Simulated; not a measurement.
# OCH3 on Cu(100), bridge start, 2x2 cell: work function, bands and core levels, part 2 of 3

Wanted: core-level shifts and unfolded surface bands for OCH3 on Cu(100), bridge start, 2x2 cell.

DFT, PBE, plane-wave PAW, scalar-relativistic; PAW set soft_1.

So far, work function, upper face (eV): step 2 (the clean face) 4.45; step 3 (relaxing the atoms) 4.04.

## 4. Layer-resolved bands, DOS and potential

This is the main run. States are solved along the surface zone's path and weighed by where they lie along the normal, since photoemission sees the top layers. The cell holds 4 small cells, so the bands are unfolded.

input.yaml reads:

```yaml
crystal:
  lattice:
    - [5.1335952314, 0.0, 0.0]
    - [0.0, 5.1335952314, 0.0]
    - [0.0, 0.0, 25.51]
  atoms:
    - { symbol: H, position: [0.426909929, 0.0106765443, 0.7079781621] }
    - { symbol: H, position: [0.2460487414, 0.2771248513, 0.6812517776] }
    - { symbol: H, position: [0.0788927237, 1.0036850121, 0.7087507352] }
    - { symbol: C, position: [0.2505434041, 0.0630940025, 0.6857116276] }
    - { symbol: O, position: [0.2503213303, -0.0677765867, 0.6364598018] }
    - { symbol: Cu, position: [-0.0063120221, 0.0020928617, 0.5803218128] }
    - { symbol: Cu, position: [0.5065260378, 0.0023742851, 0.5802958639] }
    - { symbol: Cu, position: [-0.0029941857, 0.4996313321, 0.5744168177] }
    - { symbol: Cu, position: [0.5029323826, 0.4997957749, 0.5744214449] }
    - { symbol: Cu, position: [0.2500107978, 0.2479658465, 0.5074957998] }
    - { symbol: Cu, position: [0.7500260413, 0.242928581, 0.5086472648] }
    - { symbol: Cu, position: [0.2500051037, 0.7512776171, 0.5068011244] }
    - { symbol: Cu, position: [0.7500168603, 0.7557088521, 0.5080098435] }
    - { symbol: Cu, position: [0.0, 0.0, 0.43629949] }
    - { symbol: Cu, position: [0.5, 0.0, 0.43629949] }
    - { symbol: Cu, position: [0.0, 0.5, 0.43629949] }
    - { symbol: Cu, position: [0.5, 0.5, 0.43629949] }
    - { symbol: Cu, position: [0.25, 0.25, 0.365150921] }
    - { symbol: Cu, position: [0.75, 0.25, 0.365150921] }
    - { symbol: Cu, position: [0.25, 0.75, 0.365150921] }
    - { symbol: Cu, position: [0.75, 0.75, 0.365150921] }
    - { symbol: Cu, position: [0.0, 0.0, 0.294002352] }
    - { symbol: Cu, position: [0.5, 0.0, 0.294002352] }
    - { symbol: Cu, position: [0.0, 0.5, 0.294002352] }
    - { symbol: Cu, position: [0.5, 0.5, 0.294002352] }
kpoints:
  mp_grid: { grid: [8, 8, 1] }
scf:
  occupations: { method: fermi_dirac, width: 0.05 }
  n_extra_bands: 20
hamiltonian:
  xc: pbe
  pseudopotentials: { kind: paw, paw: { folder: soft_1 } }
output:
  forces: true
  write_potential: true
  volumetric_format: []
  dos:
    projected:
      site_lists:
        adsorbate: [0, 1, 2, 3, 4]
        layer_1: [5, 6, 7, 8]
        layer_2: [9, 10, 11, 12]
        layer_3: [13, 14, 15, 16]
        other_layers: [17, 18, 19, 20, 21, 22, 23, 24]
    de: 0.05
    e_range: [-30, 12]
    method: { smearing: { sigma: 0.15, scheme: gaussian } }
  eigenstates:
    kpoints:
      - [0.0, 0.0, 0.0]
      - [-0.07142857, -0.07142857, 0.0]
      - [-0.14285714, -0.14285714, 0.0]
      - [-0.21428571, -0.21428571, 0.0]
      - [-0.28571429, -0.28571429, 0.0]
      - [-0.35714286, -0.35714286, 0.0]
      # [... 24 more points ...]
      - [0.0, -0.2, 0.0]
      - [0.0, -0.1, 0.0]
    e_range: [-8.0, 4.0]
    unfold:
      supercell_matrix: [[2, 0, 0], [0, 2, 0], [0, 0, 1]]
      layers:
        axis: 3
        edges: [0.137201, 0.392982, 0.401015, 0.601738, 0.608389, 0.86555]
efield:
  axis: 3
  dipole_correction: true
```

Run with:

```bash
dft run input.yaml --threads 8 --pin off --max-ram 40960MiB --backend cuda --events-out ev --progress --plain --runs-dir out
```

Numbers of over 12 decimals in the logs are rounded to 6 here.

Output:

```text
[...]
Crystal: 25 atoms, lattice volume = 672.285 Å³
Basis set: ecut = 420 eV, 13173 PW (Γ), exchange–correlation on 72×72×360 points (8 copies of the dense FFT grid, shifted against one another)
Bands: 217, of which v1, the nominal top of the filled ones, is band 197 counted from 1 (196 counted from 0)
Symmetry: 1 space group operations
[...]
k-points: 34 of 64 (time reversal used)
[...]
SCF iter   1: F=—  HF=-133384.616209 eV  |F-HF|=—  |Δ(HF+E_count)|=         —  Δρ=1.55e-1  dr2=1.05e2  ethr=3.10e-3  p=-0.000 e·Å  D=-1.62e-6 V/Å  ΔV_dip=0.00 eV  dr2_dipole=5.67e-1  V_vac-E_F(+/−)=4.39/4.39 eV  ⟨swp⟩=6.2  Hψ=29675  notcnv=0  defer=68
[...]
SCF iter   4: F=—  HF=-133364.875711 eV  |F-HF|=—  |Δ(HF+E_count)|=    1.93e0  Δρ=1.56e-2  dr2=1.03e0  ethr=2.76e-3  p=0.010 e·Å  D=2.78e-3 V/Å  ΔV_dip=-0.07 eV  dr2_dipole=6.66e-2  V_vac-E_F(+/−)=4.40/4.48 eV  ⟨swp⟩=2.1  Hψ=13011  notcnv=0  defer=335
[...]
SCF 1 converged in 15 iterations: F = -133364.762405 eV  dr2 = 3.35e-8
[...]
SCF converged after 15 iterations
[...]
```

The job ended after 9.5 s (1 × NVIDIA GB200 with 8 threads of Arm Neoverse V2, shared host; peak memory 4.3 GiB; 44 s of CPU time).

Numbers from this step:

```
free energy               : -133364.7624 eV
energy at zero smearing   : -133364.7337 eV
smearing term TS          : 0.05747 eV
Fermi energy              : 3.332 eV
DOS at the Fermi level    : 6.861 states/eV/cell
work function, upper face : 4.039 eV
```

A(k,E), total over k along the path and E. Zero: Fermi level.

Ten even steps from '0' (0.2 eV⁻¹) to '9' (11.1 eV⁻¹), each cell a mean:
```
00010000000000000000000000000000100
00100000000000000000000000000001000
11000000000000000000000000000010111
00000000000000000000001000001101100
00000000000000000000001000012111000
00000000000000000000000100122200000
00010000000000000001000123321000000
00011101001100000110001133110000000
33222121221222222211112322111112233
88876544455678887666667655555567888
66789998888999999988776666666788766
33344468998877777788887777776654333
33334555566665556677888888876543333
34445567654333333334444333455554443
55566543343322222333332222234566555
44432211111222222221112223334333444
11111110011001110001111222210000111
00000011000100000100011000000000000
00000001000000100000110000000000000
00000001111000000001110000000000000
00000000100000000000100000000000000
00000000010000000001000000000000000
```
Columns: k along the path (Å⁻¹) from 0 to 4.18; rows upwards: E (eV) from -7.7 to 3.28.

A(k,E), top over k along the path and E. Zero: Fermi level.

Ten even steps from '0' (0.01 eV⁻¹) to '9' (0.63 eV⁻¹), each cell a mean:
```
00000001103237973230100000000000000
00000000111421111410110000000001000
00000000010132223102000000000000000
00000000001113331010000000000000000
00000000000210001100000000000000000
00000000000011012000000000000000000
00000000010001210001000011000000000
00011011001101110110000111101000000
11111111111221111111111222222222211
11112222222222222222222221112221111
11122222222222222222221121122221111
12211122222222222222222222222111121
22222333322222222222222222222222222
33333333333222223333334444444444433
11111111111111111111111222222222211
11100000000000000000011111110001111
00000000000000000000000000000000000
00000000000000000000010000000000000
33322222222222222222222222222222233
99999877777766666666778999999999999
55555666654333334445555444444444555
11111111111211111211111111111121111
```
Columns: k along the path (Å⁻¹) from 0 to 4.18; rows upwards: E (eV) from -7.7 to 3.28.

A(k,E), middle over k along the path and E. Zero: Fermi level.

Ten even steps from '0' (0.06 eV⁻¹) to '9' (6.12 eV⁻¹), each cell a mean:
```
00010000000000000000000000000000100
11100000000000000000000000000001001
11000000000000000000000000000010121
00000000000000000000001000001111100
00100000000000000000000100011121000
00000000000000000000000101122210000
00010000000000000000000122331000000
00011101101100000110001133210000000
33222121221222222211112322211122233
99876544455677777666667665555667899
66789998888999999998777666656678766
33344568998888788888887777776654333
33334555667766666778999999887643333
33445578754333333344444444555544433
55666654444332223334332222234566655
55443211111233233221112233344444555
11111111011001110011111333211001111
00000011000110000110011100000000000
00000001000001110000110000000000000
00000000000000000000010000000000000
00000000100000000000100000000000000
00000000010000000001000000000000000
```
Columns: k along the path (Å⁻¹) from 0 to 4.18; rows upwards: E (eV) from -7.7 to 3.28.

A(k,E), bottom over k along the path and E. Zero: Fermi level.

Ten even steps from '0' (0.03 eV⁻¹) to '9' (4.78 eV⁻¹), each cell a mean:
```
00010000000000000000000111100000100
00100000000000000000000000000001000
11000000000000000000000000000110011
00000000000000000010000000001211100
00000000000100000100001000012111000
00000000000010111000000200221100000
00010000000000100001000033321000000
00000101001100000110001132100000000
33212111111222222211112311111111233
78876544456678887666677555545567887
66678998888888888887766556666787666
33333457888766666788987777666543333
22234555555555455556677777765432222
33444556543222222233333222344444433
55555432233222222223222222233455555
33322211111222222221111222232222333
00000110010011111001111221100000000
00000001000000000000011000000000000
00000000000000000000100000000000000
00000000000000000000000000000000000
00000000000000000000000000000000000
00000000000000000000000000000000000
```
Columns: k along the path (Å⁻¹) from 0 to 4.18; rows upwards: E (eV) from -7.7 to 3.28.

Peaks of A(k,E) at the labelled points: for each region the eleven nearest the zero at most, each over 6 % of that point's highest, less those above the energy where the solved bands run out; weight and spread sum the levels within three half widths or 0.3 eV, so near peaks share levels. Peaks of the spectral function, the first 40 of 91 rows:

| point | weight on | E (eV) | A (1/eV) | weight near the peak | rms spread of levels (eV) |
| --- | --- | --- | --- | --- | --- |
| M | total | -4.2 | 6.75 | 8.813 | 0.334 |
| M | total | -3.78 | 7.003 | 7.466 | 0.289 |
| M | total | -3.1 | 4.37 | 3.562 | 0.303 |
| M | total | -1.54 | 11.4 | 12.08 | 0.282 |
| M | total | 2.22 | 3.031 | 1.988 | 0.133 |
| M | top | -6.56 | 0.661 | 0.69 | 0.244 |
| M | top | -4.2 | 0.134 | 0.107 | 0.267 |
| M | top | -3.4 | 0.331 | 0.259 | 0.209 |
| M | top | -2.36 | 0.149 | 0.145 | 0.319 |
| M | top | -1.66 | 0.147 | 0.149 | 0.311 |
| M | top | -0.92 | 0.135 | 0.103 | 0.23 |
| M | top | 0.26 | 0.063 | 0.048 | 0.231 |
| M | top | 1.68 | 0.069 | 0.056 | 0.257 |
| M | top | 2.2 | 0.046 | 0.056 | 0.257 |
| M | top | 3.34 | 0.097 | 0.121 | 0.22 |
| M | middle | -4.54 | 3.264 | 3.449 | 0.198 |
| M | middle | -4.2 | 4.18 | 5.189 | 0.328 |
| M | middle | -3.8 | 3.618 | 4.06 | 0.288 |
| M | middle | -3.1 | 2.587 | 1.992 | 0.295 |
| M | middle | -1.5 | 6.591 | 6.744 | 0.256 |
| M | middle | 2.22 | 1.843 | 1.21 | 0.128 |
| M | bottom | -4.22 | 2.335 | 3.397 | 0.329 |
| M | bottom | -3.78 | 3.168 | 3.024 | 0.267 |
| M | bottom | -3.1 | 1.541 | 1.271 | 0.309 |
| M | bottom | -1.58 | 4.647 | 4.979 | 0.303 |
| M | bottom | -1.08 | 2.475 | 3.859 | 0.235 |
| M | bottom | 2.24 | 1.037 | 0.651 | 0.083 |
| Γ | total | -5.88 | 1.727 | 1.072 | 0.174 |
| Γ | total | -4.66 | 3.466 | 2.977 | 0.233 |
| Γ | total | -4.2 | 3.188 | 3.986 | 0.337 |
| Γ | total | -3.92 | 3.154 | 3.186 | 0.318 |
| Γ | total | -2.82 | 7.639 | 8.538 | 0.295 |
| Γ | total | -2.02 | 11.18 | 13.79 | 0.338 |
| Γ | total | -1.52 | 10.84 | 12.53 | 0.265 |
| Γ | total | -0.04 | 1.422 | 0.712 | 0.172 |
| Γ | total | 0.68 | 1.221 | 0.602 | 0.12 |
| Γ | total | 1.68 | 1.251 | 0.695 | 0.111 |
| Γ | total | 3.32 | 1.505 | 0.908 | 0.046 |
| Γ | top | -6.94 | 0.314 | 0.29 | 0.192 |
| Γ | top | -6.36 | 0.426 | 0.366 | 0.193 |

The DOS has structure finer than the step of the table below, so its rows give means over 2 eV, whole bins alone (the curve runs from -22.0 to 4.78 eV). Peaks (eV: height): total -1.6: 96.9; Cu 3d -1.6: 94.4; Cu 4s -5.7: 3.89, -4.7: 4.57, 0.0: 3.35, 1.0: 3.49; Cu 4p* -2.9: 1.11, 1.0: 2.91, 2.7: 3.68, 3.7: 5.01; O 2p -12.1: 0.748, -6.6: 2.07, -3.4: 1.92, -0.9: 1.02.

* holds the states left over by the projection beside any projected weight of its own. The DOS by E, zero at the Fermi level; means over each step; 7 of 9 lines; values in states/eV/cell:

| E (eV) | total | Cu 3d | Cu 4s | Cu 4p* | O 2p | C 2p | H 1s |
| --- | --- | --- | --- | --- | --- | --- | --- |
| -20 | 1.00 | 0.0120 | 0.0283 | 6.0e-4 | 0.0219 | 0.0894 | 0.0387 |
| -18 | 0 | 0 | 0 | 0 | 0 | 0 | 0 |
| -16 | 0 | 0 | 0 | 0 | 0 | 0 | 0 |
| -14 | 0 | 0 | 0 | 0 | 0 | 0 | 0 |
| -12 | 1.000 | 0.0106 | 0.0134 | 0.00275 | 0.108 | 0.0547 | 0.300 |
| -10 | 0.00735 | 0 | 0.00723 | 3.3e-5 | 3.1e-5 | 3.0e-5 | 9.7e-6 |
| -8 | 2.03 | 0.0620 | 1.47 | 0.0268 | 0.257 | 0.153 | 0.0594 |
| -6 | 6.52 | 1.15 | 2.99 | 0.136 | 0.725 | 1.02 | 0.473 |
| -4 | 35.4 | 31.3 | 2.54 | 0.537 | 0.541 | 0.203 | 0.217 |
| -2 | 66.4 | 63.4 | 1.64 | 0.547 | 0.594 | 0.0604 | 0.106 |
| 0 | 7.28 | 2.75 | 2.90 | 1.29 | 0.277 | 0.0132 | 0.0375 |
| 2 | 5.70 | 0.570 | 2.08 | 2.92 | 0.0379 | 0.0296 | 0.0426 |

Sums over each group's atoms; a table of it gives point samples, which can step over narrow peaks. DOS of the group against E, zero at the Fermi level; 7 of 13 lines; values in states/eV:

| E (eV) | other layers: Cu 3d | layer 3: Cu 3d | layer 2: Cu 3d | layer 1: Cu 3d | other layers: Cu 4s | adsorbate: O 2p | layer 3: Cu 4s |
| --- | --- | --- | --- | --- | --- | --- | --- |
| -21 | 0 | 0 | 0 | 0 | 0 | 0 | 0 |
| -20 | 0 | 0 | 3.1e-4 | 0.0517 | 0 | 0.0944 | 3.5e-5 |
| -19 | 0 | 0 | 0 | 0 | 0 | 0 | 0 |
| -18 | 0 | 0 | 0 | 0 | 0 | 0 | 0 |
| -17 | 0 | 0 | 0 | 0 | 0 | 0 | 0 |
| -16 | 0 | 0 | 0 | 0 | 0 | 0 | 0 |
| -15 | 0 | 0 | 0 | 0 | 0 | 0 | 0 |
| -14 | 0 | 0 | 0 | 0 | 0 | 0 | 0 |
| -13 | 0 | 0 | 0 | 0 | 0 | 0 | 0 |
| -12 | 0 | 0 | 5.8e-4 | 0.0446 | 2.0e-6 | 0.457 | 9.0e-5 |
| -11 | 0 | 0 | 0 | 0 | 0 | 0 | 0 |
| -10 | 0 | 0 | 0 | 0 | 0 | 0 | 0 |
| -9 | 1.3e-4 | 6.1e-5 | 9.8e-5 | 6.3e-5 | 0.0704 | 0.00103 | 0.0825 |
| -8 | 0.00734 | 0.00266 | 0.00361 | 0.00580 | 0.418 | 0.0295 | 0.431 |
| -7 | 0.0403 | 0.0287 | 0.0454 | 0.198 | 0.796 | 1.36 | 0.409 |
| -6 | 0.192 | 0.193 | 0.123 | 0.118 | 1.04 | 0.163 | 0.631 |
| -5 | 1.41 | 1.52 | 1.12 | 0.444 | 1.42 | 0.0277 | 1.03 |
| -4 | 14.9 | 9.24 | 11.0 | 4.14 | 1.36 | 0.264 | 0.353 |
| -3 | 21.4 | 16.7 | 12.9 | 8.94 | 0.623 | 0.836 | 0.302 |
| -2 | 31.9 | 15.3 | 11.8 | 18.3 | 0.584 | 0.386 | 0.218 |
| -1 | 2.90 | 1.06 | 1.40 | 3.64 | 1.19 | 1.01 | 0.472 |
| 0 | 0.811 | 0.483 | 0.409 | 0.487 | 1.47 | 0.143 | 0.521 |
| 1 | 0.458 | 0.269 | 0.281 | 0.257 | 1.38 | 0.0846 | 0.641 |
| 2 | 0.155 | 0.0888 | 0.0941 | 0.104 | 0.617 | 0.0249 | 0.368 |
| 3 | 0.0953 | 0.0601 | 0.0567 | 0.0596 | 0.499 | 0.0188 | 0.244 |
| 4 | 0.124 | 0.0534 | 0.0614 | 0.0766 | 1.26 | 0.0508 | 0.325 |

This run's widths, added to any smearing of the DOS itself: Gaussian 0.45 eV, Lorentzian 0.2 eV plus 0.03 an eV of depth. The intensity by binding energy, zero at the Fermi level; values in % of the maximum within 13 eV:

| binding energy (eV) | 21.2 eV | 40.8 eV | 100 eV | 1486.7 eV | 8047.8 eV |
| --- | --- | --- | --- | --- | --- |
| -1 | 1.28 | 1.25 | 1.16 | 1.16 | 1.78 |
| 0 | 5.50 | 5.40 | 4.60 | 5.02 | 17.1 |
| 1 | 32.5 | 32.7 | 28.2 | 27.0 | 43.1 |
| 2 | 97.9 | 97.7 | 97.7 | 97.8 | 97.4 |
| 3 | 82.0 | 78.6 | 75.3 | 75.9 | 78.5 |
| 4 | 47.9 | 45.2 | 43.9 | 45.6 | 60.5 |
| 5 | 12.7 | 11.5 | 10.7 | 12.5 | 41.0 |
| 6 | 14.8 | 9.91 | 3.87 | 4.04 | 26.0 |
| 7 | 21.6 | 14.6 | 3.65 | 2.53 | 20.3 |
| 8 | 3.20 | 2.39 | 0.929 | 1.27 | 12.5 |
| 9 | 0.963 | 0.808 | 0.445 | 0.597 | 4.49 |
| 10 | 0.518 | 0.538 | 0.314 | 0.320 | 1.11 |
| 11 | 0.345 | 0.724 | 0.335 | 0.304 | 0.931 |
| 12 | - | 4.51 | 1.43 | 1.06 | 3.88 |
| 13 | - | 0.818 | 0.322 | 0.270 | 0.837 |
| 14 | - | 0.285 | 0.152 | 0.145 | 0.379 |
| 15 | - | 0.190 | 0.116 | 0.116 | 0.294 |
| 16 | - | 0.158 | 0.102 | 0.106 | 0.280 |
| 17 | - | 0.159 | 0.102 | 0.112 | 0.329 |
| 18 | - | 0.212 | 0.131 | 0.153 | 0.532 |
| 19 | - | 0.539 | 0.309 | 0.391 | 1.59 |
| 20 | - | 2.90 | 1.60 | 2.10 | 9.13 |
| 21 | - | 0.713 | 0.402 | 0.517 | 2.17 |
| 22 | - | 0.203 | 0.122 | 0.149 | 0.565 |

Maxima picked by a test of local sharpness, so broad peaks and shoulders can be missing; peaks within 0.45 eV of a curve's cut are left out. Valence peaks, by row:

| photon energy (eV) | binding energy (eV) | height (% of the maximum within 13 eV) | main shell | its share (%) |
| --- | --- | --- | --- | --- |
| 21.2 | 6.55 | 31.04 | C 2p | 46.52 |
| 21.2 | 1.85 | 100 | Cu 3d | 95.09 |
| 40.8 | 12.1 | 4.691 | C 2s | 36.05 |
| 40.8 | 6.6 | 19.66 | O 2p | 49.45 |
| 40.8 | 1.85 | 100 | Cu 3d | 95.93 |
| 100 | 6.55 | 4.772 | O 2p | 41.73 |
| 100 | 1.85 | 100 | Cu 3d | 99.12 |
| 1487 | 1.85 | 100 | Cu 3d | 99.08 |
| 8048 | 20.1 | 9.397 | O 2s | 90.84 |
| 8048 | 12.1 | 4.018 | O 2s | 43.43 |
| 8048 | 3.95 | 60.75 | Cu 3d | 65.55 |
| 8048 | 1.8 | 100 | Cu 3d | 85.88 |

The planar mean, electrostatic potential oscillates, so the rows of the table below give means over windows of 1.84 Å about each position, cut where the curve ends. Its maxima inside the range that stand out by 2 % of the span (Å: eV): 8.4: -1.80, 10.2: -1.80, 12.0: -1.71, 13.9: -2.43, 16.9: 2.68. Its minima: 7.5: -16.4, 9.4: -16.6, 11.2: -16.4, 12.9: -16.5, 14.7: -16.3, 17.4: 0.136.

From the Fermi level. Planar mean, electrostatic potential against z; means over each step:

| z (Å) | planar mean, electrostatic potential (eV) |
| --- | --- |
| 0.92 | 4.45 |
| 2.76 | 4.54 |
| 4.60 | 4.49 |
| 6.44 | -1.15 |
| 8.28 | -9.47 |
| 10.12 | -9.59 |
| 11.96 | -9.51 |
| 13.80 | -9.91 |
| 15.64 | -3.78 |
| 17.48 | 1.40 |
| 19.32 | 3.86 |
| 21.16 | 4.04 |
| 23.00 | 4.04 |
| 24.84 | 4.12 |

The intensity has structure finer than the step of the table below, so its rows give means over 1 eV, whole bins alone (the curve runs from -22.0 to 1.38 eV). Peaks (eV: height): C K -6.5: 99.7; C K, E along x -6.6: 147, -3.4: 31.3; C K, E along y -6.4: 90.7, -3.3: 16.5; C K, E along z -20.1: 15.6, -12.1: 12.8, -6.4: 77.8; O K -12.1: 14.1, -6.6: 99.6, -3.3: 81.6, -1.1: 61.9.

Shapes are the site's partial DOS without matrix elements, which overweights lines from ligand s bands. Intensity against emission energy less the core level's binding energy, zero at the Fermi level; means over each step; 7 of 9 lines; values in % of the unpolarised maximum:

| emission energy less the core level's binding energy (eV) | C K | C K, E along x | C K, E along y | C K, E along z | O K | O K, E along x | O K, E along y |
| --- | --- | --- | --- | --- | --- | --- | --- |
| -21 | 1.69 | 0.0364 | 1.09 | 3.93 | 0.687 | 0.0647 | 0.905 |
| -20 | 5.27 | 0.0419 | 3.38 | 12.4 | 1.88 | 0.0737 | 2.55 |
| -19 | 1.17 | 0.0488 | 0.762 | 2.69 | 0.533 | 0.0847 | 0.668 |
| -18 | 0.313 | 0.0576 | 0.221 | 0.662 | 0.239 | 0.0985 | 0.239 |
| -17 | 0.186 | 0.0690 | 0.143 | 0.345 | 0.220 | 0.116 | 0.184 |
| -16 | 0.160 | 0.0841 | 0.132 | 0.264 | 0.259 | 0.139 | 0.189 |
| -15 | 0.178 | 0.105 | 0.150 | 0.280 | 0.361 | 0.170 | 0.229 |
| -14 | 0.267 | 0.135 | 0.212 | 0.455 | 0.654 | 0.212 | 0.346 |
| -13 | 1.05 | 0.180 | 0.663 | 2.30 | 2.96 | 0.274 | 1.18 |
| -12 | 4.00 | 0.252 | 2.33 | 9.43 | 10.7 | 0.370 | 3.93 |
| -11 | 0.858 | 0.379 | 0.659 | 1.54 | 2.27 | 0.533 | 1.02 |
| -10 | 0.668 | 0.640 | 0.702 | 0.662 | 1.39 | 0.853 | 0.802 |
| -9 | 1.37 | 1.34 | 1.65 | 1.11 | 2.64 | 1.68 | 1.29 |
| -8 | 7.15 | 5.26 | 10.8 | 5.40 | 14.6 | 6.07 | 3.55 |
| -7 | 60.1 | 82.2 | 63.4 | 34.5 | 77.6 | 69.4 | 37.7 |
| -6 | 46.1 | 46.9 | 47.9 | 43.7 | 45.3 | 38.8 | 62.1 |
| -5 | 6.45 | 8.63 | 6.25 | 4.47 | 9.45 | 8.89 | 9.38 |
| -4 | 10.6 | 18.1 | 9.93 | 3.78 | 33.8 | 58.1 | 34.0 |
| -3 | 11.4 | 17.3 | 13.1 | 3.69 | 64.3 | 93.2 | 85.6 |
| -2 | 3.22 | 2.77 | 4.96 | 1.91 | 38.5 | 36.5 | 66.7 |
| -1 | 1.91 | 1.72 | 2.61 | 1.40 | 52.7 | 66.6 | 70.2 |
| 0 | 0.532 | 0.422 | 0.429 | 0.714 | 12.4 | 15.4 | 13.4 |

Window up to 4.8 eV. Shell moments, by row:

| element | shell | occupied states an atom | centre of occupied part (eV) | rms width of occupied part (eV) | centre up to the window's top (eV) | rms width up to the window's top (eV) |
| --- | --- | --- | --- | --- | --- | --- |
| H | 1s | 0.8146 | -7.306 | 4.12 | -5.413 | 5.597 |
| C | 2s | 1.038 | -13.83 | 3.616 | -11.14 | 7.162 |
| C | 2p | 3.182 | -6.983 | 3.642 | -6.328 | 4.349 |
| O | 2s | 1.728 | -17.68 | 5.118 | -16.61 | 6.748 |
| O | 2p | 4.95 | -4.656 | 3.163 | -4.332 | 3.42 |
| Cu | 4s | 1.011 | -4.406 | 2.564 | -1.946 | 3.94 |
| Cu | 4p* | 0.1686 | -2.647 | 1.871 | 1.974 | 2.576 |
| Cu | 3d | 9.8 | -2.63 | 1.026 | -2.565 | 1.153 |

Shapes are the site's partial DOS without matrix elements, which overweights lines from ligand s bands. Emission peaks, by row:

| line | energy (eV) | height (%) |
| --- | --- | --- |
| C K | -20.1 | 6.66 |
| C K | -12.1 | 5.397 |
| C K | -6.55 | 100 |
| C K | -3.4 | 17.46 |
| C K, E along x | -6.65 | 147.3 |
| C K, E along x | -3.4 | 31.31 |
| C K, E along y | -6.45 | 91.14 |
| C K, E along y | -3.3 | 16.56 |
| C K, E along y | -1.5 | 4.638 |
| C K, E along z | -20.1 | 15.67 |
| C K, E along z | -12.1 | 12.86 |
| C K, E along z | -6.4 | 78.64 |
| C K, E along z | -3.45 | 4.961 |
| O K | -12.1 | 14.18 |
| O K | -6.65 | 100 |
| O K | -3.3 | 81.78 |
| O K | -1.1 | 62.16 |
| O K, E along x | -6.65 | 117.6 |
| O K, E along x | -3.35 | 143.4 |
| O K, E along x | -0.95 | 85.02 |
| O K, E along y | -6.35 | 108.3 |
| O K, E along y | -3.1 | 95.55 |
| O K, E along y | -1.35 | 92.53 |
| O K, E along z | -12.1 | 37.07 |
| O K, E along z | -7.05 | 154.6 |
| O K, E along z | -1 | 24.11 |
| Cu L-alpha | -2 | 100 |

The spectra weight each projected shell by its atomic cross section (Dirac–Hartree–Slater) and angular factor, for unpolarised light with the analyser at 54.7° from the beam. Broadening, on top of any smearing of the DOS itself: a Gaussian of 0.45 eV and a Lorentzian of 0.2 eV plus 0.03 times the binding energy (full widths), Fermi edge at 300 K. Each atom is damped by exp[−depth/(λ cos θ)], θ = 0° from the normal, λ from the universal curve. Curves are cut 10 eV under the photon energy, above any shell that the free atom's threshold puts out of reach, or at the lower edge of the window: 11.2 eV at 21.2 eV, 22.1 eV at 40.8 eV, 22.1 eV at 100 eV, 22.1 eV at 1486.7 eV and 22.1 eV at 8047.8 eV. A star in tables and legends marks shells that hold the states left over by the projection (1.4 % of the filled ones), a stand-in for orbitals that the files don't project on. Dipole terms alone, which is rough above 3 keV; no background, satellites or final-state effects.

[end of part 2 of 3]

[Logs are printed without paths, hosts, clocks, repeated set-up lines and the standing remarks that a program may print on its own settings, such as how far it seeks lower states.]

[Hosts, paths, dates, database ids (printed as entryN), source tags and the programs' standing remarks are cut or masked in the printed files.]

[Maps of the electrostatic potential energy from the program leave out the sawtooth potential of an applied field or a dipole correction, so their vacuum need not be flat; work functions include it.]
